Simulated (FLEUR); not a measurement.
# Anisotropy and exchange couplings of CrIr3 with FLEUR

One state of CrIr3 is converged without symmetry. Force theorems then give its anisotropy and exchange couplings.

Method: LDA (VWN); all-electron FLAPW, Dirac cores, scalar-relativistic bands, in FLEUR MaX-R8.1.

## (1) The starting structure

Symmetry: Pm-3m, No. 221, cubic system. The conventional cell has a = 3.814 Å, b = 3.814 Å, c = 3.814 Å, α = 90.00°, β = 90.00°, γ = 90.00°. Nearest to Cr lie 12 Ir at 2.70 Å. Nearest to Ir lie 4 Cr at 2.70 Å and 8 Ir at 2.70 Å. Farther neighbours are not listed.

Coordinates:

```cif
data_structure
_symmetry_space_group_name_H-M 'Pm-3m'
_symmetry_Int_Tables_number 221
_cell_length_a 3.8141
_cell_length_b 3.8141
_cell_length_c 3.8141
_cell_angle_alpha 90.000
_cell_angle_beta 90.000
_cell_angle_gamma 90.000
_cell_volume 55.49
loop_
_atom_site_label
_atom_site_type_symbol
_atom_site_symmetry_multiplicity
_atom_site_Wyckoff_symbol
_atom_site_fract_x
_atom_site_fract_y
_atom_site_fract_z
_atom_site_occupancy
Cr1 Cr 1 a 0.00000 0.00000 0.00000 1
Ir1 Ir 3 c 0.00000 0.50000 0.50000 1
```

The cell comes from a database of computed structures and need not be the stable phase.

## (2) The magnetic state

The force theorems are single passes in this state's potential, so it has to be converged first.

No symmetry is used, so that later steps may turn the spins freely; k and −k are joined. inpgen writes inp.xml from crystal.txt; cutoffs, mixing, functional, smearing and local orbitals are then set in the file. The k list scf (kpts.xml, not shown) is a Γ-centred 6×6×6 mesh; where the ranks do not divide the number of points, some are split in two of half the weight.

File inp.xml:

```
<?xml version="1.0" encoding="UTF-8" standalone="no"?>
<fleurInput fleurInputVersion="0.39">
   <comment>
      CrIr3
   </comment>
   <calculationSetup>
      <cutoffs Kmax="3.6" Gmax="10.8" GmaxXC="10.8" numbands="0"/>
      <scfLoop itmax="90" minDistance="0.00002" maxIterBroyd="15" imix="Anderson" alpha="0.05" precondParam="0.0" spinf="2.0" sdNocoIR="T"/>
      <coreElectrons ctail="F" frcor="F" kcrel="1" coretail_lmax="0"/>
      <xcFunctional name="vwn" relativisticCorrections="F"/>
      <magnetism jspins="2" l_noco="F" l_ss="F">
         <qss>0.0 0.0 0.0</qss>
         <mtNocoParams l_mperp="F" l_mtNocoPot="F" l_relaxSQA="F" mag_mixing_scheme="0" mix_RelaxWeightOffD="1.0" l_constrained="F" mix_constr="1.0"/>
         <sourceFreeMag l_sourceFree="F" l_scaleMag="F" mag_scale="1.0"/>
      </magnetism>
      <soc l_soc="F" theta="0.0" phi="0.0" spav="F"/>
      <expertModes spex="0" secvar="F"/>
      <geometryOptimization l_f="F" forcealpha="1.0" forcemix="BFGS" epsdisp="0.00001" epsforce="0.00001"/>
      <ldaU l_linMix="F" mixParam="0.05" spinf="1.0"/>
   </calculationSetup>
   <cell>
      <bzIntegration valenceElectrons="59.0" mode="hist" fermiSmearingEnergy="0.00183747">
         <kPointListSelection listName="scf"/>
         <xi:include xmlns:xi="http://www.w3.org/2001/XInclude" href="kpts.xml"> </xi:include>
      </bzIntegration>
      <xi:include xmlns:xi="http://www.w3.org/2001/XInclude" href="sym.xml"> </xi:include>
      <bulkLattice scale="1.0">
         <bravaisMatrix>
            <row-1>    7.2076751127272773     0.0000000000000000     0.0000000000000000</row-1>
            <row-2>    0.0000000000000000     7.2076751127272773     0.0000000000000000</row-2>
            <row-3>    0.0000000000000000     0.0000000000000000     7.2076751127272773</row-3>
         </bravaisMatrix>
      </bulkLattice>
   </cell>
   <atomSpecies>
      <species name="Chromium (2.500" element="Cr" atomicNumber="24">
         <mtSphere radius="2.48" gridPoints="819" logIncrement="0.015"/>
         <atomicCutoffs lmax="10" lnonsphr="8"/>
         <electronConfig flipSpins="F">
            <coreConfig>(1s1/2) (2s1/2) (2p1/2) (2p3/2)</coreConfig>
            <valenceConfig>(3s1/2) (3p1/2) (3p3/2) (4s1/2) (3d3/2) (3d5/2)</valenceConfig>
            <stateOccupation state="(4s1/2)" spinUp="0.5" spinDown="0.5"/>
            <stateOccupation state="(3d3/2)" spinUp="1.0" spinDown="1.0"/>
            <stateOccupation state="(3d5/2)" spinUp="2.75" spinDown="0.25"/>
         </electronConfig>
         <energyParameters s="4" p="4" d="3" f="4"/>
         <lo type="SCLO" l="0" n="3" eDeriv="0"/>
         <lo type="SCLO" l="1" n="3" eDeriv="0"/>
      </species>
      <species name="Iridium (Ir)" element="Ir" atomicNumber="77">
         <mtSphere radius="2.48" gridPoints="819" logIncrement="0.016"/>
         <atomicCutoffs lmax="10" lnonsphr="8"/>
         <electronConfig flipSpins="F">
            <coreConfig>(1s1/2) (2s1/2) (2p1/2) (2p3/2) (3s1/2) (3p1/2) (3p3/2) (4s1/2) (3d3/2) (3d5/2) (4p1/2) (4p3/2) (5s1/2) (4d3/2) (4d5/2) (4f5/2) (4f7/2)</coreConfig>
            <valenceConfig>(5p1/2) (5p3/2) (6s1/2) (5d3/2) (5d5/2)</valenceConfig>
            <stateOccupation state="(5d3/2)" spinUp="1.400000" spinDown="1.400000"/>
            <stateOccupation state="(5d5/2)" spinUp="2.100000" spinDown="2.100000"/>
         </electronConfig>
         <energyParameters s="6" p="6" d="5" f="5"/>
         <lo type="SCLO" l="1" n="5" eDeriv="0"/>
      </species>
   </atomSpecies>
   <atomGroups>
      <atomGroup species="Chromium (2.500">
         <relPos label="                   1">.0000000000 .0000000000 .0000000000</relPos>
         <force calculate="T" relaxXYZ="TTT"/>
         <nocoParams  alpha="0.0" beta="0.0"/>
      </atomGroup>
      <atomGroup species="Iridium (Ir)">
         <relPos label="                   2">.0000000000 1.000/2.000 1.000/2.000</relPos>
         <force calculate="T" relaxXYZ="TTT"/>
         <nocoParams  alpha="0.0" beta="0.0"/>
      </atomGroup>
      <atomGroup species="Iridium (Ir)">
         <relPos label="                   3">1.000/2.000 1.000/2.000 .0000000000</relPos>
         <force calculate="T" relaxXYZ="TTT"/>
         <nocoParams  alpha="0.0" beta="0.0"/>
      </atomGroup>
      <atomGroup species="Iridium (Ir)">
         <relPos label="                   4">1.000/2.000 .0000000000 1.000/2.000</relPos>
         <force calculate="T" relaxXYZ="TTT"/>
         <nocoParams  alpha="0.0" beta="0.0"/>
      </atomGroup>
   </atomGroups>
   <output dos="F" band="F" slice="F">
      <bandDOS minEnergy="-.5*Htr" maxEnergy="0.5*Htr" sigma="0.015" storeEVData="T"/>
      <plotting iplot="0" polar="F">
         <plot TwoD="T" vec1="  1.0  0.0  0.0" vec2="  0.0  1.0  0.0" vec3="  0.0  0.0  1.0" zero="  0.0  0.0  0.0" file="plot"/>
      </plotting>
      <moessbauerParams electricFieldGradient="F" isomerShift="F" coreHyperfine="F" valenceHyperfine="F"/>
   </output>
</fleurInput>
```

File crystal.txt:

```
CrIr3
&input film=F cartesian=F /
3.81413741330  0.00000000000  0.00000000000
0.00000000000  3.81413741330  0.00000000000
0.00000000000  0.00000000000  3.81413741330
1.8897261246
1.0 1.0 1.0

4
24 0.00000000000  0.00000000000  0.00000000000 : 2.500
77 0.00000000000  0.50000000000  0.50000000000
77 0.50000000000  0.50000000000  0.00000000000
77 0.50000000000  0.00000000000  0.50000000000

&kpt div1=6 div2=6 div3=6 gamma=T /
```

Launch:

```sh
> OMP_NUM_THREADS=1 inpgen -f crystal.txt -nosym -noco > inpgen.log  # inp.xml is then edited as shown
> OMP_NUM_THREADS=1 mpirun -n 4 fleur_MPI > fleur.log
```

The log of the run:

```text
Welcome to FLEUR        (www.flapw.de)
      MaX-Release 8.1          (www.max-centre.eu)

 ========== k-point set info ==========
 Selected k-point list: scf
 k-point list type: mesh
 0 x 0 x 0
 Number of k points: 112

 ------------Calculation Setup---------------------------
 Number of MPI-tasks      :            4
 Number of PE/node        :            4
 Number of OMP-threads    :            1
 k-points in parallel     :            4
 pe's per k-point         :            1
 No of k-point loops      :           28
 Eigenvalue solver        :       lapack
 Number of basis functions:          332
 Approximate size of matrices (H+S) per k-point:         0.003 GB
 --------------------------------------------------------
 Complex matrix made real
 Complex matrix made real
 [... lines of the core solver left out ...]
[... rest left out ...]

--- out.xml (last complete iteration) ---
<iteration numberForCurrentRun="   29" overallNumber="   29">
         [... left out ...]
         <bandgap value="0.0000000000" units="eV"/>
         <sumValenceSingleParticleEnergies value="-21.2780310290" units="Htr"/>
         <FermiEnergy value="0.5162530571" units="Htr"/>
         <valenceDensity>
            <mtCharges spin="1">
               <mtCharge atomType="1" total="7.3397222" s="1.1994187" p="3.2440533" d="2.8507556" f="0.0339712"/>
               <mtCharge atomType="2" total="6.6870586" s="0.2602058" p="3.2147020" d="3.1642728" f="0.0370598"/>
               <mtCharge atomType="3" total="6.6870586" s="0.2602058" p="3.2147020" d="3.1642728" f="0.0370598"/>
               <mtCharge atomType="4" total="6.6870586" s="0.2602058" p="3.2147020" d="3.1642728" f="0.0370598"/>
            </mtCharges>
            <mtCharges spin="2">
               <mtCharge atomType="1" total="5.8019398" s="1.1883079" p="3.2241434" d="1.3424259" f="0.0352421"/>
               <mtCharge atomType="2" total="6.8137000" s="0.2663280" p="3.2206084" d="3.2827295" f="0.0338263"/>
               <mtCharge atomType="3" total="6.8137000" s="0.2663280" p="3.2206084" d="3.2827295" f="0.0338263"/>
               <mtCharge atomType="4" total="6.8137000" s="0.2663280" p="3.2206084" d="3.2827295" f="0.0338263"/>
            </mtCharges>
            <spinDependentCharge spin="1" total="30.0887233" interstitial="2.6878254" mtSpheres="27.4008979"/>
            <spinDependentCharge spin="2" total="28.9112767" interstitial="2.6682368" mtSpheres="26.2430399"/>
            <totalCharge value="59.0000000000"/>
         </valenceDensity>
         <allElectronCharges>
            <spinDependentCharge spin="1" total="128.0887195" interstitial="2.6909685" mtSpheres="125.3977510"/>
            <spinDependentCharge spin="2" total="126.9112805" interstitial="2.6713850" mtSpheres="124.2398956"/>
            <totalCharge value="255.0000000333"/>
         </allElectronCharges>
         <magneticMomentsInMTSpheres units="muBohr">
            <globalMagMoment atomType="1" vec="0.00000   0.00000   1.53779"/>
            <localMagMoment atomType="1" vec="0.00000   0.00000   1.53779"/>
            <globalMagMoment atomType="2" vec="0.00000   0.00000  -0.12664"/>
            <localMagMoment atomType="2" vec="0.00000   0.00000  -0.12664"/>
            <globalMagMoment atomType="3" vec="0.00000   0.00000  -0.12664"/>
            <localMagMoment atomType="3" vec="0.00000   0.00000  -0.12664"/>
            <globalMagMoment atomType="4" vec="0.00000   0.00000  -0.12664"/>
            <localMagMoment atomType="4" vec="0.00000   0.00000  -0.12664"/>
         </magneticMomentsInMTSpheres>
         <moessbauerParams unitsHFF="kG" unitsIS="e/bohr^3" unitsEFG="Htr/bohr^2">
         </moessbauerParams>
         <totalEnergy value="   -54593.3015529926" units="Htr">
            <sumOfEigenvalues value="   -33440.2957516661">
               <coreElectrons value="-33419.0177206371"/>
               <valenceElectrons value="-21.2780310290"/>
            </sumOfEigenvalues>
            <densityCoulombPotentialIntegral value="-94102.0536058385"/>
            <densityEffectivePotentialIntegral value="-95514.3440461805"/>
            <chargeDenXCDenIntegral value="-1064.0359958702"/>
            <FockExchangeEnergyValence value="0.0000000000"/>
            <FockExchangeEnergyCore value="0.0000000000"/>
            <atomTypeDependentContributions atomType="1">
               <electronNucleiInteractionDifferentMTs value="1250.0956839945"/>
               <MadelungTerm value="-10.1970445261"/>
            </atomTypeDependentContributions>
            <atomTypeDependentContributions atomType="2">
               <electronNucleiInteractionDifferentMTs value="22389.1326818117"/>
               <MadelungTerm value="-41.5320915720"/>
            </atomTypeDependentContributions>
            <atomTypeDependentContributions atomType="3">
               <electronNucleiInteractionDifferentMTs value="22389.1326818838"/>
               <MadelungTerm value="-41.5320915431"/>
            </atomTypeDependentContributions>
            <atomTypeDependentContributions atomType="4">
               <electronNucleiInteractionDifferentMTs value="22389.1326818157"/>
               <MadelungTerm value="-41.5320915708"/>
            </atomTypeDependentContributions>
            <tkbTimesEntropy value="0.0015606406"/>
            <freeEnergy value="-54593.3031136332"/>
            <extrapolationTo0K value="-54593.3023333129"/>
         </totalEnergy>
         <densityConvergence units="me/bohr^3">
            <chargeDensity spin="1" distance="0.0000067592"/>
            <chargeDensity spin="2" distance="0.0000050234"/>
            <overallChargeDensity distance="0.0000057540"/>
            <spinDensity distance="0.0000104276"/>
         </densityConvergence>
      </iteration>
```

Wall time 4 min (4 MPI ranks of Intel Xeon Platinum 8488C (Sapphire Rapids), shared host); peak memory 1.1 GiB.

Spin moment in the muffin-tin sphere by atom:

```
atom  spin moment in the muffin-tin sphere (μB)
 Cr1                                       1.54
 Ir2                                      -0.13
 Ir3                                      -0.13
 Ir4                                      -0.13
```

Read from the output:

- free energy: -1485559.4575 eV
- program's band gap on this mesh (in a metal only a level spacing): 0 eV
- magnetization: 1.177 μB
- final state: ferromagnetic, with opposed induced moments

After 29 cycles the largest moment stands at 1.54 μB.

## (3) Energy against the direction of the moments

Anisotropy is a small difference, so it is taken from sums over occupied states at a frozen potential, where most errors cancel.

One pass with spin–orbit coupling for each direction, from the saved density. Inversion lets half of the mesh serve, which the program's warning doesn't know. The k list mae (kpts.xml, not shown) is a Γ-centred 8×8×8 mesh.

inp.xml: that of step 2 with these lines changed.

```diff
@@ -6,4 +6,4 @@
    <calculationSetup>
-      <cutoffs Kmax="3.6" Gmax="10.8" GmaxXC="10.8" numbands="0"/>
-      <scfLoop itmax="90" minDistance="0.00002" maxIterBroyd="15" imix="Anderson" alpha="0.05" precondParam="0.0" spinf="2.0" sdNocoIR="T"/>
+      <cutoffs Kmax="3.6" Gmax="10.8" GmaxXC="10.8" numbands="155"/>
+      <scfLoop itmax="1" minDistance="0.00002" maxIterBroyd="15" imix="Anderson" alpha="0.05" precondParam="0.0" spinf="2.0" sdNocoIR="T"/>
       <coreElectrons ctail="F" frcor="F" kcrel="1" coretail_lmax="0"/>
@@ -15,3 +15,3 @@
       </magnetism>
-      <soc l_soc="F" theta="0.0" phi="0.0" spav="F"/>
+      <soc l_soc="T" theta="0.0" phi="0.0" spav="F"/>
       <expertModes spex="0" secvar="F"/>
@@ -22,3 +22,3 @@
       <bzIntegration valenceElectrons="59.0" mode="hist" fermiSmearingEnergy="0.00183747">
-         <kPointListSelection listName="scf"/>
+         <kPointListSelection listName="mae"/>
          <xi:include xmlns:xi="http://www.w3.org/2001/XInclude" href="kpts.xml"> </xi:include>
@@ -91,2 +91,5 @@
    </output>
+   <forceTheorem>
+      <MAE theta="0.0 0.9553166 1.5707963" phi="0.0 0.7853982 0.7853982"/>
+   </forceTheorem>
 </fleurInput>
```

Launch:

```sh
> OMP_NUM_THREADS=1 mpirun -n 4 fleur_MPI -warn_only > fleur.log
```

The log of the run:

```text
[banner, memory and clock lines left out]
Welcome to FLEUR        (www.flapw.de)
      MaX-Release 8.1          (www.max-centre.eu)
************FLEUR-Warning*****************
Error message: k-point set is not compatible to missing time-reversal symmetry in calculation.
Error occurred in subroutine: gen_bz
Error from PE:0/4
Other PEs with error messages:
     1-k-point set is not compatible to missing time-reversal symmetry in calculation.
     2-k-point set is not compatible to missing time-reversal symmetry in calculation.
     3-k-point set is not compatible to missing time-reversal symmetry in calculation.
*****************************************

 ========== k-point set info ==========
 Selected k-point list: mae
 k-point list type: mesh
 0 x 0 x 0
 Number of k points: 260

************FLEUR-Warning*****************
Error message: k-point set is not compatible to missing time-reversal symmetry in calculation.
Error occurred in subroutine: gen_bz
Error from PE:3/4
*****************************************
 [... set-up left out ...]
 ********************************************************************
 Run finished successfully
 Stop message:
   Forcetheorem MAE
 ********************************************************************

--- out.xml (force theorem) ---
<Forcetheorem_MAE Angles="3" units="Htr">
            <Angle theta="0.0000000" phi="0.0000000" ev-sum="-21.411847320"/>
            <Angle theta="0.9553166" phi="0.7853982" ev-sum="-21.411844752"/>
            <Angle theta="1.5707963" phi="0.7853982" ev-sum="-21.411846240"/>
         </Forcetheorem_MAE>
```

It took 1.9 min on 4 MPI ranks; peak memory 1.3 GiB; 7.5 min of CPU time.

Anisotropy energies, by row:

```
 axis       x       y       z  band energy less the first axis' (meV a cell)
[001]       0       0       1                                              0
[111]  0.5774  0.5774  0.5774                                        0.06988
[110]  0.7071  0.7071       0                                        0.02939
```

Indices are those of the standard conventional cell; x, y, z give the same directions in the axes of the input.

## (4) Cone spirals

A wider cone gives larger energy differences but is a harder test of the force theorem; spirals of any q fit in this cell.

All spins tilt by 45° and precess with wavevector q. The points are the irreducible ones of a 4×4×4 mesh. The k list spirals (kpts.xml, not shown) is a Γ-centred 8×8×8 mesh.

inp.xml: that of step 3 with these lines changed.

```diff
@@ -6,3 +6,3 @@
    <calculationSetup>
-      <cutoffs Kmax="3.6" Gmax="10.8" GmaxXC="10.8" numbands="155"/>
+      <cutoffs Kmax="3.6" Gmax="10.8" GmaxXC="10.8" numbands="0"/>
       <scfLoop itmax="1" minDistance="0.00002" maxIterBroyd="15" imix="Anderson" alpha="0.05" precondParam="0.0" spinf="2.0" sdNocoIR="T"/>
@@ -10,3 +10,3 @@
       <xcFunctional name="vwn" relativisticCorrections="F"/>
-      <magnetism jspins="2" l_noco="F" l_ss="F">
+      <magnetism jspins="2" l_noco="T" l_ss="T">
          <qss>0.0 0.0 0.0</qss>
@@ -15,3 +15,3 @@
       </magnetism>
-      <soc l_soc="T" theta="0.0" phi="0.0" spav="F"/>
+      <soc l_soc="F" theta="0.0" phi="0.0" spav="F"/>
       <expertModes spex="0" secvar="F"/>
@@ -22,3 +22,3 @@
       <bzIntegration valenceElectrons="59.0" mode="hist" fermiSmearingEnergy="0.00183747">
-         <kPointListSelection listName="mae"/>
+         <kPointListSelection listName="spirals"/>
          <xi:include xmlns:xi="http://www.w3.org/2001/XInclude" href="kpts.xml"> </xi:include>
@@ -66,3 +66,3 @@
          <force calculate="T" relaxXYZ="TTT"/>
-         <nocoParams  alpha="0.0" beta="0.0"/>
+         <nocoParams  alpha="0.0" beta="0.7853982"/>
       </atomGroup>
@@ -71,3 +71,3 @@
          <force calculate="T" relaxXYZ="TTT"/>
-         <nocoParams  alpha="0.0" beta="0.0"/>
+         <nocoParams  alpha="0.0" beta="0.7853982"/>
       </atomGroup>
@@ -76,3 +76,3 @@
          <force calculate="T" relaxXYZ="TTT"/>
-         <nocoParams  alpha="0.0" beta="0.0"/>
+         <nocoParams  alpha="0.0" beta="0.7853982"/>
       </atomGroup>
@@ -81,3 +81,3 @@
          <force calculate="T" relaxXYZ="TTT"/>
-         <nocoParams  alpha="0.0" beta="0.0"/>
+         <nocoParams  alpha="0.0" beta="0.7853982"/>
       </atomGroup>
@@ -92,3 +92,14 @@
    <forceTheorem>
-      <MAE theta="0.0 0.9553166 1.5707963" phi="0.0 0.7853982 0.7853982"/>
+      <spinSpiralDispersion>
+         <q>0.00000000 0.00000000 0.00000000</q>
+         <q>0.00000000 0.00000000 0.25000000</q>
+         <q>0.00000000 0.00000000 0.50000000</q>
+         <q>0.00000000 0.25000000 0.25000000</q>
+         <q>0.00000000 0.25000000 0.50000000</q>
+         <q>0.00000000 0.50000000 0.50000000</q>
+         <q>0.25000000 0.25000000 0.25000000</q>
+         <q>0.25000000 0.25000000 0.50000000</q>
+         <q>0.25000000 0.50000000 0.50000000</q>
+         <q>0.50000000 0.50000000 0.50000000</q>
+      </spinSpiralDispersion>
    </forceTheorem>
```

The log of the run:

```text
[banner, memory and clock lines left out]
Welcome to FLEUR        (www.flapw.de)
      MaX-Release 8.1          (www.max-centre.eu)
 qss = 0 ; not a spin-spiral!

 ========== k-point set info ==========
 Selected k-point list: spirals
 k-point list type: mesh
 0 x 0 x 0
 Number of k points: 512

 [... set-up left out ...]
 ********************************************************************
 Run finished successfully
 Stop message:
   Forcetheorem:SpinSpiralDispersion
 ********************************************************************

--- out.xml (force theorem) ---
<Forcetheorem_SSDISP qvectors="10" units="Htr">
            <Entry q="1" ev-sum="-21.2804248"/>
            <Entry q="2" ev-sum="-21.2792226"/>
            <Entry q="3" ev-sum="-21.2784880"/>
            <Entry q="4" ev-sum="-21.2786235"/>
            <Entry q="5" ev-sum="-21.2780960"/>
            <Entry q="6" ev-sum="-21.2777442"/>
            <Entry q="7" ev-sum="-21.2784169"/>
            <Entry q="8" ev-sum="-21.2782323"/>
            <Entry q="9" ev-sum="-21.2783107"/>
            <Entry q="10" ev-sum="-21.2790841"/>
         </Forcetheorem_SSDISP>
```

Run time: 8 min. Hardware: 4 MPI ranks; peak memory 1.5 GiB; 32 min of CPU time.

Spiral energies, by row:

| q1 | q2 | q3 | band energy less that at q = 0 (meV a cell) |
| --- | --- | --- | --- |
| 0 | 0 | 0 | 0 |
| 0 | 0 | 0.25 | 32.71 |
| 0 | 0 | 0.5 | 52.7 |
| 0 | 0.25 | 0.25 | 49.02 |
| 0 | 0.25 | 0.5 | 63.37 |
| 0 | 0.5 | 0.5 | 72.94 |
| 0.25 | 0.25 | 0.25 | 54.64 |
| 0.25 | 0.25 | 0.5 | 59.66 |
| 0.25 | 0.5 | 0.5 | 57.53 |
| 0.5 | 0.5 | 0.5 | 36.48 |

[end of part 1 of 2]

[Logs and program files are shortened in this print: banners, set-up blocks, solver, clock and traceback lines can be left out without a mark of their own.]

[Logs are printed without paths, hosts, clocks, repeated set-up lines and the standing remarks that a program may print on its own settings, such as how far it seeks lower states.]

[Hosts, paths, dates, database ids (printed as entryN), source tags and the programs' standing remarks are cut or masked in the printed files.]

[Where a cell is said to come from a database of computed structures, the database is the Materials Project.]
